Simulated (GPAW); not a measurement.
## BN in line between two Fe chains: current against bias, fitted and tested on a withheld row

System: BN in line between two Fe chains, 12 Fe, 1 B and 1 N in the cell. Cell as run: a = 9.000, b = 9.000, c = 29.707 Å, angles 90.0, 90.0, 90.0°, 14 atoms. From the study “Ballistic transport through BN in line between two Fe chains, from relaxation to T(E)”.

Method: GPAW LCAO, PAW setups; relaxation of the junction within the symmetry of its start, lead ends held; GPAW LCAO, PAW setups; Landauer transmission from Green's functions with principal layers (ASE), zero bias (GPAW 26.7.0). Settings shared by all rows: DZP basis, PBE, grid spacing 0.18 Å, smearing width 0.1 eV, energies (-2, 2, 0.025) eV, broadening 0.0001 eV, 1×1×3 SCF mesh, 17 k-points along the leads, period 6.78 Å, temperature 300 K, collinear spin, starting moments on Fe, summing to 36 μB. The leads kept an estimated spacing and the cell its length, so the junction may be under some tension or compression. The geometry comes from the orbital basis, which tends to overbind, and kept the symmetry of the start, so a structure of lower symmetry may lie lower. The currents use the zero-bias T(E) throughout, which holds only while the bias is small against the distance to the nearest feature. One magnetic start was tried; another order may lie lower.

Current through one cell, from the zero-bias transmission. not self-consistent under bias; the bias window is split evenly.

Results; the value marked ? is withheld:

```tsv
bias (V)	current (μA)
0.1	3.85
0.2	7.72
0.5	19.63
1	?
1.5	61.89
2	83.48
```

**Question.** What current should the row at bias = 1 V hold? Fit a suitable law to the other rows.

**Law.** With a transmission fixed at zero bias and a window split evenly, the current is odd in the bias: the first term is the conductance and the next ones follow the change of the transmission across the window. In symbols, I = c1 V + c3 V³ + c5 V⁵, with current in μA.

**Fit.** Least squares on 5 rows gives c1 = 38.8188, c3 = 1.5427 and c5 = -0.20312.

```tsv
bias (V)	computed	fit	computed − fit
0.1	3.85	3.883	-0.033
0.2	7.72	7.776	-0.056
0.5	19.63	19.596	0.034
1.5	61.89	61.892	-0.002
2	83.48	83.479	0.001
```

In this fit the linear term is a conductance of 0.501 G₀ (G₀ = 77.48 μS).

**Prediction.** At bias = 1 V the law predicts 40.158 μA. The computed value is 40.69 μA, 0.532 above the prediction (1.3 % of it). The row lies between fitted rows, so this is an interpolation. The miss is 16 times the rms residual of the fit, 0.033.

Measured cost: 8.6 min on 1 thread of Arm Neoverse V2, shared host (GPAW, transmission, PBE, LCAO, spin-polarised, Fe12BN, 14 atoms, k-mesh 1×1×3, basis dzp, transverse mesh 1×1).

[Logs are printed without paths, hosts, clocks, repeated set-up lines and the standing remarks that a program may print on its own settings, such as how far it seeks lower states.]

[Hosts, paths, dates, database ids (printed as entryN), source tags and the programs' standing remarks are cut or masked in the printed files.]
